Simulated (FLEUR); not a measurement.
# FeO (Wuestite): which magnetic order is lowest

Wanted: the moments of FeO (Wuestite) and the energy of each order that was tried.

Main program and level: FLEUR MaX-R8.1; LDA (VWN) with U = 4.5 eV on Fe d (around mean field); all-electron FLAPW, Dirac cores, scalar-relativistic bands.

The database entry behind the starting cell differs from later determinations by our own check (inexact against later determinations), so it need not match the best structure at ambient conditions.

### Step 1. Set-up

Symmetry: Fm-3m, No. 225, cubic system. Conventional cell: a = 4.311 Å, b = 4.311 Å, c = 4.311 Å, α = 90.00°, β = 90.00°, γ = 90.00°. Fe has 6 O at 2.16 Å nearest. Nearest to O lie 6 Fe at 2.16 Å. Farther neighbours and most contacts between anions are not listed.

### Step 2. Start 1: ferro +

The parallel start comes first: it shows whether parallel moments hold. A Hubbard U in the around-mean-field form acts on the open shell.

inpgen writes inp.xml from crystal.txt; cutoffs, mixing, functional, smearing and local orbitals are then set in the file. The k list default-1 (kpts.xml, not shown) is a Γ-centred 8×8×8 mesh; where the ranks do not divide the number of points, some are split in two of half the weight.

The input, inp.xml:

```
<?xml version="1.0" encoding="UTF-8" standalone="no"?>
<fleurInput fleurInputVersion="0.39">
   <comment>
      FeO
   </comment>
   <calculationSetup>
      <cutoffs Kmax="4.2" Gmax="16.8" GmaxXC="16.8" numbands="0"/>
      <scfLoop itmax="130" minDistance="0.0001" maxIterBroyd="15" imix="Anderson" alpha="0.05" precondParam="0.7" spinf="2.0" sdNocoIR="T"/>
      <coreElectrons ctail="T" frcor="F" kcrel="1" coretail_lmax="0"/>
      <xcFunctional name="vwn" relativisticCorrections="F"/>
      <magnetism jspins="2"/>
      <soc l_soc="F" theta="0.0" phi="0.0" spav="F"/>
      <expertModes spex="0" secvar="F"/>
      <geometryOptimization l_f="F" forcealpha="1.0" forcemix="BFGS" epsdisp="0.00001" epsforce="0.00001"/>
      <ldaU l_linMix="F" mixParam="0.05" spinf="1.0"/>
   </calculationSetup>
   <cell>
      <bzIntegration valenceElectrons="22.0" mode="hist" fermiSmearingEnergy="0.00110248">
         <kPointListSelection listName="default-1"/>
         <xi:include xmlns:xi="http://www.w3.org/2001/XInclude" href="kpts.xml"> </xi:include>
      </bzIntegration>
      <xi:include xmlns:xi="http://www.w3.org/2001/XInclude" href="sym.xml"> </xi:include>
      <bulkLattice scale="1.0">
         <bravaisMatrix>
            <row-1>    0.0000000000000000     4.0731156889628402     4.0731156889628402</row-1>
            <row-2>    4.0731156889628402     0.0000000000000000     4.0731156889628402</row-2>
            <row-3>    4.0731156889628402     4.0731156889628402     0.0000000000000000</row-3>
         </bravaisMatrix>
      </bulkLattice>
   </cell>
   <atomSpecies>
      <species name="Iron (Fe) 4.000" element="Fe" atomicNumber="26">
         <mtSphere radius="2.54" gridPoints="839" logIncrement="0.015"/>
         <atomicCutoffs lmax="10" lnonsphr="8"/>
         <electronConfig flipSpins="F">
            <coreConfig>(1s1/2) (2s1/2) (2p1/2) (2p3/2)</coreConfig>
            <valenceConfig>(3s1/2) (3p1/2) (3p3/2) (4s1/2) (3d3/2) (3d5/2)</valenceConfig>
            <stateOccupation state="(3d3/2)" spinUp="2.0" spinDown="0.4"/>
            <stateOccupation state="(3d5/2)" spinUp="3.0" spinDown="0.6"/>
         </electronConfig>
         <energyParameters s="4" p="4" d="3" f="4"/>
         <ldaU l="2" U="4.5" J="0.0" l_amf="T"/>
         <lo type="SCLO" l="0" n="3" eDeriv="0"/>
         <lo type="SCLO" l="1" n="3" eDeriv="0"/>
      </species>
      <species name="Oxygen (O)" element="O" atomicNumber="8">
         <mtSphere radius="1.43" gridPoints="473" logIncrement="0.022"/>
         <atomicCutoffs lmax="6" lnonsphr="4"/>
         <electronConfig flipSpins="F">
            <coreConfig>(1s1/2)</coreConfig>
            <valenceConfig>(2s1/2) (2p1/2) (2p3/2)</valenceConfig>
            <stateOccupation state="(2p1/2)" spinUp="0.666667" spinDown="0.666667"/>
            <stateOccupation state="(2p3/2)" spinUp="1.333333" spinDown="1.333333"/>
         </electronConfig>
         <energyParameters s="2" p="2" d="3" f="4"/>
      </species>
   </atomSpecies>
   <atomGroups>
      <atomGroup species="Iron (Fe) 4.000">
         <relPos label="                   1">.0000000000 .0000000000 .0000000000</relPos>
         <force calculate="T" relaxXYZ="TTT"/>
      </atomGroup>
      <atomGroup species="Oxygen (O)">
         <relPos label="                   2">1.000/2.000 1.000/2.000 1.000/2.000</relPos>
         <force calculate="T" relaxXYZ="TTT"/>
      </atomGroup>
   </atomGroups>
   <output dos="F" band="F" slice="F">
      <bandDOS minEnergy="-.5*Htr" maxEnergy="0.5*Htr" sigma="0.015" storeEVData="T"/>
      <plotting iplot="0" polar="F">
         <plot TwoD="T" vec1="  1.0  0.0  0.0" vec2="  0.0  1.0  0.0" vec3="  0.0  0.0  1.0" zero="  0.0  0.0  0.0" file="plot"/>
      </plotting>
      <moessbauerParams electricFieldGradient="F" isomerShift="F" coreHyperfine="F" valenceHyperfine="F"/>
   </output>
</fleurInput>
```

The input, crystal.txt:

```
FeO
&input film=F cartesian=F /
0.00000000000  2.15540000000  2.15540000000
2.15540000000  0.00000000000  2.15540000000
2.15540000000  2.15540000000  0.00000000000
1.8897261246
1.0 1.0 1.0

2
26 0.00000000000  0.00000000000  0.00000000000 : 4.000
8 0.50000000000  0.50000000000  0.50000000000

&kpt div1=8 div2=8 div3=8 gamma=T /
```

Command:

```bash
$ OMP_NUM_THREADS=1 inpgen -f crystal.txt > inpgen.log  # inp.xml is then edited as shown
$ OMP_NUM_THREADS=1 mpirun -n 4 fleur_MPI > fleur.log
```

The log of the run:

```text
Welcome to FLEUR        (www.flapw.de)
      MaX-Release 8.1          (www.max-centre.eu)

 ========== k-point set info ==========
 Selected k-point list: default-1
 k-point list type: mesh
 0 x 0 x 0
 Number of k points: 32

 ------------Calculation Setup---------------------------
 Number of MPI-tasks      :            4
 Number of PE/node        :            4
 Number of OMP-threads    :            1
 k-points in parallel     :            4
 pe's per k-point         :            1
 No of k-point loops      :            8
 Eigenvalue solver        :       lapack
 Number of basis functions:          188
 Approximate size of matrices (H+S) per k-point:         0.001 GB
 --------------------------------------------------------
 no density matrix found ... skipping LDA+U
 [... lines of the core solver left out ...]
 Reset of history
 Iteration:     1   Distance:      22.08412689 me/bohr^3
 [... lines of the core solver left out ...]
 Iteration:     2   Distance:      19.61084692 me/bohr^3
 [... lines of the core solver left out ...]
 Iteration:     3   Distance:      17.20476831 me/bohr^3
 [... lines of the core solver left out ...]
 Iteration:     4   Distance:       9.23852606 me/bohr^3
 [... lines of the core solver left out ...]
 Iteration:     5   Distance:       8.89870268 me/bohr^3
 [... lines of the core solver left out ...]
 Iteration:     6   Distance:       3.86864738 me/bohr^3
 [... lines of the core solver left out ...]
 Iteration:     7   Distance:       3.87474014 me/bohr^3
 [... lines of the core solver left out ...]
 Iteration:     8   Distance:       1.12581030 me/bohr^3
 [... lines of the core solver left out ...]
 Iteration:     9   Distance:       1.13220872 me/bohr^3
 [... lines of the core solver left out ...]
 Iteration:    10   Distance:       0.52185811 me/bohr^3
 [... lines of the core solver left out ...]
 Iteration:    11   Distance:       0.50312754 me/bohr^3
 [... lines of the core solver left out ...]
[... rest left out ...]

--- out.xml (last complete iteration) ---
<iteration numberForCurrentRun="   24" overallNumber="   24">
         <energyParameters units="Htr">
            <atomicEP atomType="1" spin="1" branch="4s" branchLowest="-2.92" branchHighest="1.32" value="0.2011966943"/>
            <atomicEP atomType="1" spin="1" branch="4p" branchLowest="-1.68" branchHighest="1.82" value="0.3414422878"/>
            <atomicEP atomType="1" spin="1" branch="3d" branchLowest="-9.99" branchHighest="0.30" value="0.2183865615"/>
            <atomicEP atomType="1" spin="1" branch="4f" branchLowest="-9.99" branchHighest="2.95" value="0.6600738983"/>
            <loAtomicEP atomType="1" spin="1" branch="3s" branchLowest="-29.49" branchHighest="-2.92" value="-2.9204275377"/>
            <loAtomicEP atomType="1" spin="1" branch="3p" branchLowest="-25.07" branchHighest="-1.68" value="-1.6871868806"/>
            <atomicEP atomType="2" spin="1" branch="2s" branchLowest="-18.17" branchHighest="0.84" value="-0.4192014986"/>
            <atomicEP atomType="2" spin="1" branch="2p" branchLowest="-9.99" branchHighest="1.19" value="0.0211114121"/>
            <atomicEP atomType="2" spin="1" branch="3d" branchLowest="-9.99" branchHighest="5.89" value="0.3042146736"/>
            <atomicEP atomType="2" spin="1" branch="4f" branchLowest="-9.99" branchHighest="10.22" value="0.4643507176"/>
            <atomicEP atomType="1" spin="2" branch="4s" branchLowest="-2.77" branchHighest="1.40" value="0.2201544947"/>
            <atomicEP atomType="1" spin="2" branch="4p" branchLowest="-1.54" branchHighest="1.90" value="0.3538571931"/>
            <atomicEP atomType="1" spin="2" branch="3d" branchLowest="-9.99" branchHighest="0.44" value="0.3277263274"/>
            <atomicEP atomType="1" spin="2" branch="4f" branchLowest="-9.99" branchHighest="3.02" value="0.6672442815"/>
            <loAtomicEP atomType="1" spin="2" branch="3s" branchLowest="-29.42" branchHighest="-2.77" value="-2.7745641440"/>
            <loAtomicEP atomType="1" spin="2" branch="3p" branchLowest="-25.02" branchHighest="-1.54" value="-1.5457938801"/>
            <atomicEP atomType="2" spin="2" branch="2s" branchLowest="-18.16" branchHighest="0.86" value="-0.4003618366"/>
            <atomicEP atomType="2" spin="2" branch="2p" branchLowest="-9.99" branchHighest="1.22" value="0.0358373848"/>
            <atomicEP atomType="2" spin="2" branch="3d" branchLowest="-9.99" branchHighest="5.92" value="0.3145236474"/>
            <atomicEP atomType="2" spin="2" branch="4f" branchLowest="-9.99" branchHighest="10.25" value="0.4746450703"/>
         </energyParameters>
         <bandgap value="0.0000348891" units="eV"/>
         <sumValenceSingleParticleEnergies value="-13.6963932319" units="Htr"/>
         <FermiEnergy value="0.3415572951" units="Htr"/>
         <valenceDensity>
            <mtCharges spin="1">
               <mtCharge atomType="1" total="9.4352377" s="1.1880904" p="3.2369758" d="4.9257694" f="0.0587916"/>
               <mtCharge atomType="2" total="2.4135746" s="0.7210891" p="1.6867844" d="0.0049964" f="0.0005954"/>
            </mtCharges>
            <mtCharges spin="2">
               <mtCharge atomType="1" total="5.7929094" s="1.1578277" p="3.2138668" d="1.3476029" f="0.0528140"/>
               <mtCharge atomType="2" total="2.1363732" s="0.6912588" p="1.4419146" d="0.0029817" f="0.0001867"/>
            </mtCharges>
            <spinDependentCharge spin="1" total="12.9855839" interstitial="1.1367716" mtSpheres="11.8488123"/>
            <spinDependentCharge spin="2" total="9.0144161" interstitial="1.0851335" mtSpheres="7.9292826"/>
            <totalCharge value="22.0000000000"/>
         </valenceDensity>
         <allElectronCharges>
            <spinDependentCharge spin="1" total="18.9855910" interstitial="1.1367721" mtSpheres="17.8488189"/>
            <spinDependentCharge spin="2" total="15.0144090" interstitial="1.0851340" mtSpheres="13.9292751"/>
            <totalCharge value="33.9999999989"/>
         </allElectronCharges>
         <magneticMomentsInMTSpheres units="muBohr">
            <globalMagMoment atomType="1" vec="0.00000   0.00000   3.64234"/>
            <localMagMoment atomType="1" vec="0.00000   0.00000   3.64234"/>
            <globalMagMoment atomType="2" vec="0.00000   0.00000   0.27720"/>
            <localMagMoment atomType="2" vec="0.00000   0.00000   0.27720"/>
         </magneticMomentsInMTSpheres>
         <moessbauerParams unitsHFF="kG" unitsIS="e/bohr^3" unitsEFG="Htr/bohr^2">
         </moessbauerParams>
         <totalEnergy value="    -1344.8601856320" units="Htr">
            <sumOfEigenvalues value="     -771.1942456328">
               <coreElectrons value="-757.4978524010"/>
               <valenceElectrons value="-13.6963932319"/>
            </sumOfEigenvalues>
            <densityCoulombPotentialIntegral value="-2051.0565568422"/>
            <densityEffectivePotentialIntegral value="-2132.7765627227"/>
            <chargeDenXCDenIntegral value="-61.7702168627"/>
            <FockExchangeEnergyValence value="0.0000000000"/>
            <FockExchangeEnergyCore value="0.0000000000"/>
            <atomTypeDependentContributions atomType="1">
               <electronNucleiInteractionDifferentMTs value="1520.0749484894"/>
               <MadelungTerm value="-8.5382859243"/>
            </atomTypeDependentContributions>
            <atomTypeDependentContributions atomType="2">
               <electronNucleiInteractionDifferentMTs value="86.1032695367"/>
               <MadelungTerm value="-4.9496512799"/>
            </atomTypeDependentContributions>
            <dftUCorrection value="-0.5221477922"/>
            <tkbTimesEntropy value="0.0002530129"/>
            <freeEnergy value="-1344.8604386449"/>
            <extrapolationTo0K value="-1344.8603121385"/>
         </totalEnergy>
         <ldaUDensityMatrix>
            <densityMatrixFor spin="1" atomType="1" uIndex="1" l="2" U="4.50000000" J="0.00000000">
               (+0.98987,+0.00000) (+0.00000,+0.00000) (+0.00000,+0.00000) (+0.00000,+0.00000) (+0.02360,+0.00000)
               (+0.00000,+0.00000) (+0.96628,+0.00000) (+0.00000,+0.00000) (+0.00000,+0.00000) (+0.00000,+0.00000)
               (+0.00000,+0.00000) (+0.00000,+0.00000) (+1.01347,+0.00000) (+0.00000,+0.00000) (+0.00000,+0.00000)
               (+0.00000,+0.00000) (+0.00000,+0.00000) (+0.00000,+0.00000) (+0.96628,+0.00000) (+0.00000,+0.00000)
               (+0.02360,+0.00000) (+0.00000,+0.00000) (+0.00000,+0.00000) (+0.00000,+0.00000) (+0.98987,+0.00000)
            </densityMatrixFor>
            <densityMatrixFor spin="2" atomType="1" uIndex="1" l="2" U="4.50000000" J="0.00000000">
               (+0.25154,+0.00000) (+0.00000,+0.00000) (+0.00000,+0.00000) (+0.00000,+0.00000) (-0.08989,+0.00000)
               (+0.00000,+0.00000) (+0.34143,+0.00000) (+0.00000,+0.00000) (+0.00000,+0.00000) (+0.00000,+0.00000)
               (+0.00000,+0.00000) (+0.00000,+0.00000) (+0.16165,+0.00000) (+0.00000,+0.00000) (+0.00000,+0.00000)
               (+0.00000,+0.00000) (+0.00000,+0.00000) (+0.00000,+0.00000) (+0.34143,+0.00000) (+0.00000,+0.00000)
               (-0.08989,+0.00000) (+0.00000,+0.00000) (+0.00000,+0.00000) (+0.00000,+0.00000) (+0.25154,+0.00000)
            </densityMatrixFor>
         </ldaUDensityMatrix>
         <ldaUDensityMatrixConvergence>
            <distance spin="1" distance="0.000001"/>
            <distance spin="2" distance="0.000001"/>
         </ldaUDensityMatrixConvergence>
         <densityConvergence units="me/bohr^3">
            <chargeDensity spin="1" distance="0.0000323358"/>
            <chargeDensity spin="2" distance="0.0000361142"/>
            <overallChargeDensity distance="0.0000412610"/>
            <spinDensity distance="0.0000547468"/>
         </densityConvergence>
      </iteration>
```

The job ended after 11 s (4 MPI ranks of Arm Neoverse V2, shared host; peak memory 0.21 GiB; 45 s of CPU time).

Numbers from this step:

* free energy: -36595.5168 eV
* program's band gap on this mesh (in a metal only a level spacing): 3.49e-5 eV
* magnetization: 3.971 μB
* final state: ferromagnetic
* largest moment: 3.642 μB

After 24 cycles the largest moment stands at 3.64 μB.

(Continued in part 2 of 3.)

[Logs and program files are shortened in this print: banners, set-up blocks, solver, clock and traceback lines can be left out without a mark of their own.]

[Logs are printed without paths, hosts, clocks, repeated set-up lines and the standing remarks that a program may print on its own settings, such as how far it seeks lower states.]

[Hosts, paths, dates, database ids (printed as entryN), source tags and the programs' standing remarks are cut or masked in the printed files.]

[Where a cell is said to come from a database of computed structures, the database is the Materials Project.]
